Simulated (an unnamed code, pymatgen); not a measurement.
## An unknown phase: cell and symmetry from its lines

Radiation: Cu Kα (mean) X-rays, λ = 1.54184 Å. One phase. It contains Bi, Pb and Cu.

Calculated pattern (pymatgen): kinematic powder X-ray diffraction, neutral independent atoms without anomalous dispersion, Lorentz-polarisation factor of an unpolarised beam without monochromator, no thermal factor. Listed are lines of intensity 0.1 or more between 5° and 70°.

2θ in degrees (relative intensity): 8.861 (0.6), 17.775 (0.8), 26.649 (2.0), 26.800 (4.0), 29.553 (100), 34.698 (39), 35.997 (27), 37.485 (21), 38.595 (16), 41.361 (4.0), 41.774 (15), 45.441 (0.5), 46.678 (22), 49.074 (0.5), 52.946 (14), 54.054 (19), 57.365 (0.2), 57.606 (20), 60.320 (0.9), 61.262 (0.4), 61.340 (1.9), 62.811 (25), 65.468 (1.2), 65.846 (13), 66.667 (18), 66.888 (2.3), 68.662 (2.1)

**Task.** Index the lines, give the cell and say what the absences tell of the space group.

The lines index on tetragonal axes, where 1/d² = (h² + k²)/a² + l²/c². Least squares over the listed lines gives 1/a² = 0.086859 and 1/c² = 0.002510 Å⁻².

```
2θ (°)  1/d² obs     hkl  1/d² calc
 8.861   0.01004     002    0.01004
17.775   0.04016     004    0.04016
26.649   0.08937     101    0.08937
26.800   0.09037     006    0.09036
29.553   0.10945     103    0.10945
34.698   0.14961     105    0.14961
35.997   0.16065     008    0.16065
37.485   0.17372     110    0.17372
38.595   0.18376     112    0.18376
41.361   0.20985     107    0.20986
41.774   0.21388     114    0.21388
45.441   0.25101  0 0 10    0.25101
46.678   0.26409     116    0.26408
49.074   0.29018     109    0.29018
52.946   0.33436     118    0.33437
54.054   0.34744     200    0.34744
57.365   0.38760     204    0.38760
57.606   0.39058  1 0 11    0.39058
60.320   0.42473  1 1 10    0.42473
61.262   0.43680     211    0.43681
61.340   0.43780     206    0.43780
62.811   0.45689     213    0.45689
65.468   0.49199  0 0 14    0.49198
65.846   0.49705     215    0.49705
66.667   0.50808     208    0.50808
66.888   0.51107  1 0 13    0.51107
68.662   0.53518  1 1 12    0.53518
```

Cell: a = 3.3931 Å, c = 19.9596 Å; volume 229.8 Å³.

All indices obey h+k+l=2n, so the lattice is body-centred (I). The space group sets no further condition on zones or rows. Absences alone leave I4, I-4, I4/m, I422, I4mm, I-4m2, I-42m and I4/mmm; intensities must choose among them.

The lines alone don't give the cell's content. In the model, 2 formula units of Cu2BiPb2 fill the cell, 23.0 Å³ a site, density 10.85 g/cm³.

The pattern was computed from this structure, Cu2BiPb2, I4/mmm (no. 139):

| site | atom | x | y | z |
| --- | --- | --- | --- | --- |
| 2a | Bi | 0 | 0 | 0 |
| 4e | Pb | 0 | 0 | 0.3668 |
| 4d | Cu | 1/2 | 0 | 1/4 |

A made-up structure: cell and coordinates come from a PBEsol relaxation of a made-up starting structure.

What the underlying runs cost (Cu2BiPb2), all on 4 threads of Intel Xeon Platinum 8259CL at 2.50GHz (Skylake/Cascade Lake), shared host:

| program | run | level | atoms | k-mesh | cutoff | wall time |
| --- | --- | --- | --- | --- | --- | --- |
| pymatgen | X-ray powder pattern | – | – | – | – | 3.2 s |
| unnamed code | cell relaxation | PBEsol, spin-polarised | 5 | 8×8×8 | 420 eV | 8.3 min |

[Logs are printed without paths, hosts, clocks, repeated set-up lines and the standing remarks that a program may print on its own settings, such as how far it seeks lower states.]

[A formula made up here can match a known compound.]
